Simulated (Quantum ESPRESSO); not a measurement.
## Ba2SeO (invented, CuAu-ordered zincblende type): deformation potentials from strained cells

Wanted: volume and shear deformation potentials of Ba2SeO (invented, CuAu-ordered zincblende type), with elastic constants from the same runs. The cell was relaxed beforehand at this level; its volume lies 16.2 % under that of the starting entry.

Method: DFT PBE, scalar-relativistic, plane waves, GBRV ultrasoft pseudopotentials, in Quantum ESPRESSO 7.5.

### 1. Starting point

It takes space group P-4m2 (No. 115, tetragonal). The conventional cell has a = 4.685 Å, b = 4.685 Å, c = 6.542 Å, α = 90.00°, β = 90.00°, γ = 90.00°. Nearest to O lie 4 Ba at 2.65 Å. Nearest to Se lie 4 Ba at 3.11 Å. Nearest to Ba lie 2 O at 2.65 Å and 2 Se at 3.11 Å. Farther neighbours and most contacts between anions are not listed.

Structure file:

```cif
data_structure
_symmetry_space_group_name_H-M 'P 1'
_symmetry_Int_Tables_number 1
_cell_length_a 4.6854
_cell_length_b 4.6854
_cell_length_c 6.5423
_cell_angle_alpha 90.000
_cell_angle_beta 90.000
_cell_angle_gamma 90.000
_cell_volume 143.62
loop_
_atom_site_label
_atom_site_type_symbol
_atom_site_fract_x
_atom_site_fract_y
_atom_site_fract_z
_atom_site_occupancy
O1 O 0.00000 0.00000 0.00000 1
Se2 Se 0.50000 0.50000 0.50000 1
Ba3 Ba 0.00000 0.50000 0.18843 1
Ba4 Ba 0.50000 0.00000 0.81157 1
```

### 2. Ground state

The self-consistent density of the unstrained cell, on which its band runs build.

Contents of scf.in:

```
&CONTROL
  calculation = 'scf'
  prefix      = 'x'
  outdir      = './tmp'
  pseudo_dir  = './pseudo'
  tprnfor     = .true.
  tstress     = .true.
/
&SYSTEM
  ibrav       = 0
  nat         = 4
  ntyp        = 3
  ecutwfc     = 45.0
  ecutrho     = 270.0
  occupations = 'fixed'
  nbnd        = 18
/
&ELECTRONS
  conv_thr         = 1.0d-12
  mixing_beta      = 0.7
  electron_maxstep = 100
/
ATOMIC_SPECIES
 O      15.9990  O.upf
 Se     78.9710  Se.upf
 Ba    137.3270  Ba.upf
CELL_PARAMETERS angstrom
     4.685353978    0.000000000    0.000000000
     0.000000000    4.685353978    0.000000000
     0.000000000    0.000000000    6.542255405
ATOMIC_POSITIONS crystal
 O      0.000000000   0.000000000   0.000000000
 Se     0.500000000   0.500000000   0.500000000
 Ba     0.000000000   0.500000000   0.188431435
 Ba     0.500000000   0.000000000   0.811568565
K_POINTS automatic
 6 6 4 0 0 0
```

Run with:

```bash
OMP_NUM_THREADS=1 mpirun -n 4 pw.x -nk 4 -in scf.in > scf.out
```

Output:

```text
Program PWSCF v.7.5

     This program is part of the open-source Quantum ESPRESSO suite
     for quantum simulation of materials; please cite
         "P. Giannozzi et al., J. Phys.:Condens. Matter 21 395502 (2009);
         "P. Giannozzi et al., J. Phys.:Condens. Matter 29 465901 (2017);
         "P. Giannozzi et al., J. Chem. Phys. 152 154105 (2020);
     in publications or presentations arising from this work. More details at

     Message from routine setup:
[...]
Computing stress (Cartesian axis) and pressure

     negative rho (up, down):  1.703E-01 0.000E+00
          total   stress  (Ry/bohr**3)                   (kbar)     P=        0.14
   0.00000091   0.00000000   0.00000000            0.13        0.00        0.00
   0.00000000   0.00000091   0.00000000            0.00        0.13        0.00
   0.00000000   0.00000000   0.00000103            0.00        0.00        0.15

     Writing all to output data dir ./tmp/x.save/ :
     XML data file, charge density, pseudopotentials, collected wavefunctions

   JOB DONE.
[key lines of the parts left out:]
!    total energy              =    -216.92213104 Ry
convergence has been achieved in  16 iterations
```

Wall time 35 s (4 MPI ranks of Arm Neoverse V1, shared host); peak memory 0.22 GiB.

This step gave:

```
free energy                  : -2951.3759 eV
energy per atom              : -737.8440 eV
volume per atom              : 35.90 Å³
pressure                     : 0.01367 GPa
gap on the ground-state mesh : 1.832 eV
```

At this level the gap is 1.83 eV on the k-mesh of the self-consistent run, which can miss the band edges.

### 3. Effective masses

The curvature is taken from levels at small steps around each extremum, in 13 directions and at two step lengths.

Contents of bands.in:

```
&CONTROL
  verbosity = 'high'
  calculation = 'bands'
  prefix      = 'x'
  outdir      = './tmp'
  pseudo_dir  = './pseudo'
/
&SYSTEM
  nbnd = 26
  ibrav       = 0
  nat         = 4
  ntyp        = 3
  ecutwfc     = 45.0
  ecutrho     = 270.0
  occupations = 'fixed'
/
&ELECTRONS
  diago_full_acc = .true.
  diago_thr_init = 1.0d-9
  conv_thr         = 1.0d-12
  mixing_beta      = 0.7
  electron_maxstep = 100
/
ATOMIC_SPECIES
 O      15.9990  O.upf
 Se     78.9710  Se.upf
 Ba    137.3270  Ba.upf
CELL_PARAMETERS angstrom
     4.685353978    0.000000000    0.000000000
     0.000000000    4.685353978    0.000000000
     0.000000000    0.000000000    6.542255405
ATOMIC_POSITIONS crystal
 O      0.000000000   0.000000000   0.000000000
 Se     0.500000000   0.500000000   0.500000000
 Ba     0.000000000   0.500000000   0.188431435
 Ba     0.500000000   0.000000000   0.811568565
K_POINTS crystal
 159
   0.000000000  0.000000000  0.000000000 1
   0.005965578  0.000000000  0.000000000 1
   0.000000000  0.005965578  0.000000000 1
   0.000000000  0.000000000  0.008329858 1
   0.004218301  0.004218301  0.000000000 1
   0.004218301 -0.004218301  0.000000000 1
   0.004218301  0.000000000  0.005890099 1
   0.004218301  0.000000000 -0.005890099 1
      [... 151 more points cut here ...]
```

Run with:

```bash
OMP_NUM_THREADS=1 mpirun -n 4 pw.x -nk 4 -in bands.in > bands.out
```

Output:

```text
[banner, memory and clock lines left out]
Program PWSCF v.7.5

     Atomic positions and unit cell read from directory:
     ./tmp/x.save/

     Message from routine setup:
     using ibrav=0 with symmetry is DISCOURAGED, use correct ibrav instead

     G-vector sticks info

     bravais-lattice index     =            0
     lattice parameter (alat)  =       8.8540  a.u.
     unit-cell volume          =     969.1900 (a.u.)^3
     number of atoms/cell      =            4
     number of atomic types    =            3
     number of electrons       =        32.00
[...]
k = 0.0060 0.0000 0.0000 (  4911 PWs)   bands (ev):

[...]
11.4908  12.0152

          k = 0.0000 0.0060 0.0000 (  4911 PWs)   bands (ev):

[...]
11.4908  12.0156

          k = 0.0000 0.0000 0.0060 (  4911 PWs)   bands (ev):

[...]
11.4901  12.0161

     [... levels at further points cut ...]
          k = 0.4558-0.5344-0.0344 (  4934 PWs)   bands (ev):

[...]
-5.8690  -5.2223   3.1761   3.1915   4.0807   4.1959   4.2147   4.4481
     7.6364   8.1568   8.8309   8.8661  10.7151  10.8290  10.9954  11.7690
    11.7747  12.2538

     XML data file, pseudopotentials, collected wavefunctions
```

The job ended after 94 s (4 MPI ranks; peak memory 0.17 GiB).

This step gave:

| Item | Value |
| --- | --- |
| gap | 1.832 eV |
| least direct gap at the extrema | 1.832 eV |

Principal masses from central differences at 0.008 and 0.03 1/Å; none where several bands meet, where no mass tensor could be fitted or where the gap at the point is too small for a parabola; 0.04 and 0.08 1/Å away from Γ, extrapolated to zero step, since the plane-wave count jumps with k; further search points (duplicates, points on the flank of a listed extremum, points without a mass tensor) are left out. Band extrema:

```tsv
band	point	k1	k2	k3	valleys in the zone	degeneracy	E - E_VBM (eV)	direct gap there (eV)	m1 (m_e)	m2 (m_e)	m3 (m_e)	DOS mass of one valley (m_e)	conductivity mass (m_e)	non-parabolicity (1/eV)
conduction	Γ	0	0	0	1	1	1.832	1.832	0.319	0.476	0.476	0.416	0.409	-
valence	Γ	0	0	0	1	2	0	1.832	-	-	-	-	-	-
```

The refined gap is 1.832 eV, within a few meV of the value on the ground-state mesh. Spin–orbit coupling is left out, and with these heavy atoms it can move the edges and change the masses.

### 4. Ground state of the strained cell: uniform, +1 %

Uniform scaling of the cell gives the volume potentials and the stiffness against it.

The cell differs from the one that the last finished run ended in (a 4.685 → 4.732 Å, b 4.685 → 4.732 Å, c 6.542 → 6.608 Å).

Contents of relax.in:

```
&CONTROL
  calculation   = 'relax'
  prefix        = 'x'
  outdir        = './tmp'
  pseudo_dir    = './pseudo'
  tprnfor       = .true.
  tstress       = .true.
  forc_conv_thr = 1.5d-04
  etot_conv_thr = 1.0d-06
  nstep         = 40
/
&SYSTEM
  ibrav       = 0
  nat         = 4
  ntyp        = 3
  ecutwfc     = 45.0
  ecutrho     = 270.0
  occupations = 'fixed'
  nbnd        = 18
/
&ELECTRONS
  conv_thr         = 1.0d-10
  mixing_beta      = 0.7
  electron_maxstep = 100
/
&IONS
/
ATOMIC_SPECIES
 O      15.9990  O.upf
 Se     78.9710  Se.upf
 Ba    137.3270  Ba.upf
CELL_PARAMETERS angstrom
     4.732207518    0.000000000    0.000000000
     0.000000000    4.732207518    0.000000000
     0.000000000    0.000000000    6.607677959
ATOMIC_POSITIONS crystal
 O      0.000000000   0.000000000   0.000000000
 Se     0.500000000   0.500000000   0.500000000
 Ba     0.000000000   0.500000000   0.188431435
 Ba     0.500000000   0.000000000   0.811568565
K_POINTS automatic
 4 4 4 0 0 0
```

Run with:

```bash
OMP_NUM_THREADS=1 mpirun -n 4 pw.x -nk 4 -in relax.in > relax.out
```

Output:

```text
[banner, memory and clock lines left out]
Program PWSCF v.7.5

     Message from routine setup:
     using ibrav=0 with symmetry is DISCOURAGED, use correct ibrav instead

     G-vector sticks info

     bravais-lattice index     =            0
     lattice parameter (alat)  =       8.9426  a.u.
     unit-cell volume          =     998.5574 (a.u.)^3
     number of atoms/cell      =            4
     number of atomic types    =            3
     number of electrons       =        32.00
[...]
bfgs converged in   6 scf cycles and   5 bfgs steps
     (criteria: energy <  1.0E-06 Ry, force <  1.5E-04 Ry/Bohr)

     End of BFGS Geometry Optimization

     Final energy             =    -216.9211626226 Ry

     File ./tmp/x.bfgs deleted, as requested
Begin final coordinates

ATOMIC_POSITIONS (crystal)
[...]
Ba               0.0000000000        0.5000000000        0.1893712724
Ba               0.5000000000        0.0000000000        0.8106287276
End final coordinates

     XML data file, charge density, pseudopotentials, collected wavefunctions
[key lines of the parts left out:]
!    total energy              =    -216.92116262 Ry
convergence has been achieved in   8 iterations
```

The job ended after 90 s (4 MPI ranks; peak memory 0.23 GiB).

The steps of the relaxation:

```tsv
step	energy less that of the first step (eV)	largest force (eV/Å)
1	0.0000	0.0409
2	-0.0001	0.0354
3	-0.0001	0.0292
4	-0.0002	0.0201
5	-0.0002	0.0064
6	-0.0003	0.0000
```

A gap read on the k-mesh alone can miss the band edges.

### 5. Strained cell: uniform, +1 %

The levels at the band extrema in this cell.

Contents of bands.in:

```
&CONTROL
  verbosity = 'high'
  calculation   = 'bands'
  prefix        = 'x'
  outdir        = './tmp'
  pseudo_dir    = './pseudo'
/
&SYSTEM
  nbnd = 24
  ibrav       = 0
  nat         = 4
  ntyp        = 3
  ecutwfc     = 45.0
  ecutrho     = 270.0
  occupations = 'fixed'
/
&ELECTRONS
  diago_full_acc = .true.
  diago_thr_init = 1.0d-9
  conv_thr         = 1.0d-10
  mixing_beta      = 0.7
  electron_maxstep = 100
/
ATOMIC_SPECIES
 O      15.9990  O.upf
 Se     78.9710  Se.upf
 Ba    137.3270  Ba.upf
CELL_PARAMETERS angstrom
     4.732207518    0.000000000    0.000000000
     0.000000000    4.732207518    0.000000000
     0.000000000    0.000000000    6.607677959
ATOMIC_POSITIONS crystal
 O      0.000000000   0.000000000   0.000000000
 Se     0.500000000   0.500000000   0.500000000
 Ba     0.000000000   0.500000000   0.189371272
 Ba     0.500000000   0.000000000   0.810628728
K_POINTS crystal
 2
   0.000000000  0.000000000  0.000000000 1
   0.000000000  0.000000000  0.000000000 1
```

Run with:

```bash
OMP_NUM_THREADS=1 mpirun -n 4 pw.x -nk 4 -in bands.in > bands.out
```

Output:

```text
[banner, memory and clock lines left out]
Program PWSCF v.7.5

     Atomic positions and unit cell read from directory:
     ./tmp/x.save/

     Message from routine setup:
     using ibrav=0 with symmetry is DISCOURAGED, use correct ibrav instead

     Message from routine divide_et_impera:
     suboptimal parallelization: some nodes have no k-points

     G-vector sticks info

     bravais-lattice index     =            0
     lattice parameter (alat)  =       8.9426  a.u.
     unit-cell volume          =     998.5574 (a.u.)^3
     number of atoms/cell      =            4
[...]
End of band structure calculation

          k = 0.0000 0.0000 0.0000 (  5127 PWs)   bands (ev):

   -21.9121 -21.8255 -10.6898  -7.5086  -7.2948  -7.2948  -7.0209  -6.8986
    -6.8986  -5.5856   3.0502   3.3953   3.4607   3.4607   4.2723   4.2723
     6.0710   7.5181   8.3860   9.3336   9.8743   9.8743  10.4486  11.0663

          k = 0.0000 0.0000 0.0000 (  5127 PWs)   bands (ev):

   -21.9121 -21.8255 -10.6898  -7.5086  -7.2948  -7.2948  -7.0209  -6.8986
    -6.8986  -5.5856   3.0502   3.3953   3.4607   3.4607   4.2723   4.2723
     6.0710   7.5181   8.3860   9.3336   9.8743   9.8743  10.4486  11.0663

     XML data file, pseudopotentials, collected wavefunctions
```

Run time: 3.4 s. Hardware: 4 MPI ranks; peak memory 0.17 GiB; 13 s of CPU time.

From the highest filled level of the list; bands 1 to 16 are filled. Levels at the listed points:

```tsv
k1	k2	k3	band 14 (eV)	band 15 (eV)	band 16 (eV)	band 17 (eV)	band 18 (eV)	band 19 (eV)
0	0	0	-0.8116	0	0	1.799	3.246	4.114
0	0	0	-0.8116	0	0	1.799	3.246	4.114
```

### 6. Ground state of the strained cell: uniform, -1 %

The same strain reversed: the difference of the two runs gives the linear term.

The cell differs from the one that the last finished run ended in (a 4.732 → 4.639 Å, b 4.732 → 4.639 Å, c 6.608 → 6.477 Å).

relax.in: that of step 4 with these lines changed.

```diff
@@ -32,5 +32,5 @@
 CELL_PARAMETERS angstrom
-     4.732207518    0.000000000    0.000000000
-     0.000000000    4.732207518    0.000000000
-     0.000000000    0.000000000    6.607677959
+     4.638500438    0.000000000    0.000000000
+     0.000000000    4.638500438    0.000000000
+     0.000000000    0.000000000    6.476832851
 ATOMIC_POSITIONS crystal
```

Run with:

```bash
OMP_NUM_THREADS=1 mpirun -n 4 pw.x -nk 4 -in relax.in > relax.out
```

Output:

```text
[banner, memory and clock lines left out]
Program PWSCF v.7.5

     Message from routine setup:
     using ibrav=0 with symmetry is DISCOURAGED, use correct ibrav instead

     G-vector sticks info

     bravais-lattice index     =            0
     lattice parameter (alat)  =       8.7655  a.u.
     unit-cell volume          =     940.4041 (a.u.)^3
     number of atoms/cell      =            4
     number of atomic types    =            3
     number of electrons       =        32.00
[...]
bfgs converged in   6 scf cycles and   5 bfgs steps
     (criteria: energy <  1.0E-06 Ry, force <  1.5E-04 Ry/Bohr)

     End of BFGS Geometry Optimization

     Final energy             =    -216.9209248440 Ry

     File ./tmp/x.bfgs deleted, as requested
Begin final coordinates

ATOMIC_POSITIONS (crystal)
[...]
Ba               0.0000000000        0.5000000000        0.1876995365
Ba               0.5000000000        0.0000000000        0.8123004635
End final coordinates

     XML data file, charge density, pseudopotentials, collected wavefunctions
[key lines of the parts left out:]
!    total energy              =    -216.92092484 Ry
convergence has been achieved in   6 iterations
```

It took 83 s on 4 MPI ranks; peak memory 0.21 GiB; 5.5 min of CPU time.

Hardly anything moved in the relaxation; the energy changed by under 0.2 meV an atom.

### 7. Strained cell: uniform, -1 %

bands.in: that of step 5 with these lines changed.

```diff
@@ -28,5 +28,5 @@
 CELL_PARAMETERS angstrom
-     4.732207518    0.000000000    0.000000000
-     0.000000000    4.732207518    0.000000000
-     0.000000000    0.000000000    6.607677959
+     4.638500438    0.000000000    0.000000000
+     0.000000000    4.638500438    0.000000000
+     0.000000000    0.000000000    6.476832851
 ATOMIC_POSITIONS crystal
@@ -34,4 +34,4 @@
  Se     0.500000000   0.500000000   0.500000000
- Ba     0.000000000   0.500000000   0.189371272
- Ba     0.500000000   0.000000000   0.810628728
+ Ba     0.000000000   0.500000000   0.187699536
+ Ba     0.500000000   0.000000000   0.812300464
 K_POINTS crystal
```

Run with:

```bash
OMP_NUM_THREADS=1 mpirun -n 4 pw.x -nk 4 -in bands.in > bands.out
```

Output:

```text
[banner, memory and clock lines left out]
Program PWSCF v.7.5

     Atomic positions and unit cell read from directory:
     ./tmp/x.save/

     Message from routine setup:
     using ibrav=0 with symmetry is DISCOURAGED, use correct ibrav instead

     Message from routine divide_et_impera:
     suboptimal parallelization: some nodes have no k-points

     G-vector sticks info

     bravais-lattice index     =            0
     lattice parameter (alat)  =       8.7655  a.u.
     unit-cell volume          =     940.4041 (a.u.)^3
     number of atoms/cell      =            4
[...]
End of band structure calculation

          k = 0.0000 0.0000 0.0000 (  4823 PWs)   bands (ev):

   -21.2612 -21.1430 -10.3659  -7.0080  -6.6824  -6.6824  -6.3609  -6.2380
    -6.2380  -4.9823   3.4193   3.7799   3.8482   3.8482   4.7830   4.7830
     6.6508   8.0445   8.9599   9.9326  10.5037  10.5037  11.1712  11.7653

          k = 0.0000 0.0000 0.0000 (  4823 PWs)   bands (ev):

   -21.2612 -21.1430 -10.3659  -7.0080  -6.6824  -6.6824  -6.3609  -6.2380
    -6.2380  -4.9823   3.4193   3.7799   3.8482   3.8482   4.7830   4.7830
     6.6508   8.0445   8.9599   9.9326  10.5037  10.5037  11.1712  11.7653

     XML data file, pseudopotentials, collected wavefunctions
```

The job ended after 3.1 s (4 MPI ranks; peak memory 0.16 GiB; 12 s of CPU time).

From the highest filled level of the list; bands 1 to 16 are filled. Levels at the listed points:

```tsv
k1	k2	k3	band 14 (eV)	band 15 (eV)	band 16 (eV)	band 17 (eV)	band 18 (eV)	band 19 (eV)
0	0	0	-0.9347	0	0	1.868	3.261	4.177
0	0	0	-0.9347	0	0	1.868	3.261	4.177
```

### 8. Ground state of the strained cell: along x, +1 %

A stretch along x gives the potentials and stresses for that axis.

The cell differs from the one that the last finished run ended in (a 4.639 → 4.732 Å, b 4.639 → 4.685 Å, c 6.477 → 6.542 Å).

relax.in: that of step 6 with these lines changed.

```diff
@@ -32,5 +32,5 @@
 CELL_PARAMETERS angstrom
-     4.638500438    0.000000000    0.000000000
-     0.000000000    4.638500438    0.000000000
-     0.000000000    0.000000000    6.476832851
+     4.732207518    0.000000000    0.000000000
+     0.000000000    4.685353978    0.000000000
+     0.000000000    0.000000000    6.542255405
 ATOMIC_POSITIONS crystal
```

Run with:

```bash
OMP_NUM_THREADS=1 mpirun -n 4 pw.x -nk 4 -in relax.in > relax.out
```

Output:

```text
[banner, memory and clock lines left out]
Program PWSCF v.7.5

     Message from routine setup:
     using ibrav=0 with symmetry is DISCOURAGED, use correct ibrav instead

     G-vector sticks info

     bravais-lattice index     =            0
     lattice parameter (alat)  =       8.9426  a.u.
     unit-cell volume          =     978.8819 (a.u.)^3
     number of atoms/cell      =            4
     number of atomic types    =            3
     number of electrons       =        32.00
[...]
bfgs converged in   6 scf cycles and   5 bfgs steps
     (criteria: energy <  1.0E-06 Ry, force <  1.5E-04 Ry/Bohr)

     End of BFGS Geometry Optimization

     Final energy             =    -216.9219293437 Ry

     File ./tmp/x.bfgs deleted, as requested
Begin final coordinates

ATOMIC_POSITIONS (crystal)
[...]
Ba               0.0000000000        0.5000000000        0.1891616386
Ba               0.5000000000        0.0000000000        0.8124018448
End final coordinates

     XML data file, charge density, pseudopotentials, collected wavefunctions
[key lines of the parts left out:]
!    total energy              =    -216.92192934 Ry
convergence has been achieved in   6 iterations
```

Elapsed: 1.8 min, on 4 MPI ranks; peak memory 0.23 GiB; 7.1 min of CPU time.

Step by step:

```tsv
step	energy less that of the first step (eV)	largest force (eV/Å)
1	0.0000	0.0468
2	-0.0001	0.0399
3	-0.0002	0.0324
4	-0.0003	0.0210
5	-0.0004	0.0042
6	-0.0004	0.0016
```

The relaxed structure:

```cif
data_structure
_symmetry_space_group_name_H-M 'P 1'
_symmetry_Int_Tables_number 1
_cell_length_a 4.7322
_cell_length_b 4.6854
_cell_length_c 6.5423
_cell_angle_alpha 90.000
_cell_angle_beta 90.000
_cell_angle_gamma 90.000
_cell_volume 145.06
loop_
_atom_site_label
_atom_site_type_symbol
_atom_site_fract_x
_atom_site_fract_y
_atom_site_fract_z
_atom_site_occupancy
O1 O 0.00000 0.00000 0.99946 1
Se2 Se 0.50000 0.50000 0.49897 1
Ba3 Ba 0.00000 0.50000 0.18916 1
Ba4 Ba 0.50000 0.00000 0.81240 1
```

First to last step the energy falls by 0.000 eV; the largest move, 0.007 Å, is that of Se2.

(Part 1 of 2 ends here.)

[Launcher and loader lines and one remark on files are left out of these logs.]

[Logs are printed without paths, hosts, clocks, repeated set-up lines and the standing remarks that a program may print on its own settings, such as how far it seeks lower states.]

[Hosts, paths, dates, database ids (printed as entryN), source tags and the programs' standing remarks are cut or masked in the printed files.]
